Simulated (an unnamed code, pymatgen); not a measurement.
## Powder indexing, worked

A single-phase powder gives the lines below with Cu Kβ1 X-rays, λ = 1.39222 Å. It contains Se, Cu, Al and O. Its calculated density is 3.75 g/cm³.

The pattern is calculated, not measured: kinematic powder X-ray diffraction, neutral independent atoms without anomalous dispersion, Lorentz-polarisation factor of an unpolarised beam without monochromator (pymatgen; isotropic B of 1.12 Å² (Se), 1.32 Å² (Cu), 1.93 Å² (Al) and 1.98 Å² (O)). Listed are lines of intensity 0.1 or more between 0° and 50°.

| 2θ (°) | I |
| --- | --- |
| 15.602 | 6.1 |
| 15.755 | 84.7 |
| 16.691 | 7.1 |
| 19.981 | 34.8 |
| 25.546 | 100.0 |
| 27.104 | 0.8 |
| 27.374 | 16.7 |
| 28.026 | 6.5 |
| 29.652 | 0.6 |
| 31.502 | 3.9 |
| 31.817 | 15.5 |
| 31.999 | 34.2 |
| 33.675 | 12.6 |
| 37.857 | 17.0 |
| 39.383 | 26.1 |
| 40.604 | 26.2 |
| 40.794 | 10.7 |
| 42.275 | 3.8 |
| 42.459 | 6.1 |
| 42.906 | 1.1 |
| 43.808 | 20.5 |
| 43.931 | 6.9 |
| 44.046 | 2.9 |
| 45.897 | 12.1 |
| 46.952 | 10.6 |
| 47.321 | 0.5 |
| 48.057 | 1.4 |
| 48.555 | 2.2 |

**Task.** Index the lines, give the cell and say what the absences tell of the space group.

A cell with orthorhombic axes accounts for every line: 1/d² = h²/a² + k²/b² + l²/c². Least squares over the listed lines gives 1/a² = 0.033782, 1/b² = 0.028328 and 1/c² = 0.009691 Å⁻².

```
2θ (°)  1/d² obs  hkl  1/d² calc
15.602   0.03802  011    0.03802
15.755   0.03876  002    0.03876
16.691   0.04347  101    0.04347
19.981   0.06211  110    0.06211
25.546   0.10087  112    0.10087
27.104   0.11332  020    0.11331
27.374   0.11554  013    0.11554
28.026   0.12100  103    0.12100
29.652   0.13512  200    0.13513
31.502   0.15207  022    0.15207
31.817   0.15505  004    0.15505
31.999   0.15678  121    0.15678
33.675   0.17315  211    0.17315
37.857   0.21716  114    0.21716
39.383   0.23431  123    0.23431
40.604   0.24844  220    0.24844
40.794   0.25067  213    0.25067
42.275   0.26836  024    0.26836
42.459   0.27059  015    0.27059
42.906   0.27605  105    0.27605
43.808   0.28720  222    0.28720
43.931   0.28874  130    0.28873
44.046   0.29017  204    0.29018
45.897   0.31373  301    0.31373
46.952   0.32750  132    0.32750
47.321   0.33237  310    0.33237
48.057   0.34217  033    0.34217
48.555   0.34887  006    0.34886
```

Cell: a = 5.4407 Å, b = 5.9414 Å, c = 10.1584 Å; volume 328.4 Å³. The axes may be named in another order, which changes the symbols below.

All indices obey h+k+l=2n, so the lattice is body-centred (I). The space group sets no further condition on zones or rows. Absences alone leave I222, I2_12_12_1, I2mm, Im2m, Imm2 and Immm; intensities must choose among them.

The cell's mass is ρV/1.6605 = 742 u, which 4 × AlCuSeO (185.49 u each) matches.

Structure used (AlCuSeO, I2_12_12_1 (no. 24)):

```csv
site,atom,x,y,z
4a,Se,0.1908,0,3/4
4c,Cu,1/2,1/4,0.7044
4c,Al,0,3/4,0.5819
4b,O,3/4,0.1429,0
```

A made-up structure: cell and coordinates come from a PBE relaxation of a made-up starting structure.

What the underlying runs cost (AlCuSeO), all on 4 threads of Arm Neoverse V2, shared host:

| program | run | level | atoms | k-mesh | cutoff | wall time |
| --- | --- | --- | --- | --- | --- | --- |
| pymatgen | X-ray powder pattern | – | – | – | – | 1.2 s |
| unnamed code | cell relaxation | PBE, spin-polarised | 8 | 8×8×8 | 420 eV | 15 min |

[Logs are printed without paths, hosts, clocks, repeated set-up lines and the standing remarks that a program may print on its own settings, such as how far it seeks lower states.]

[A formula made up here can match a known compound.]
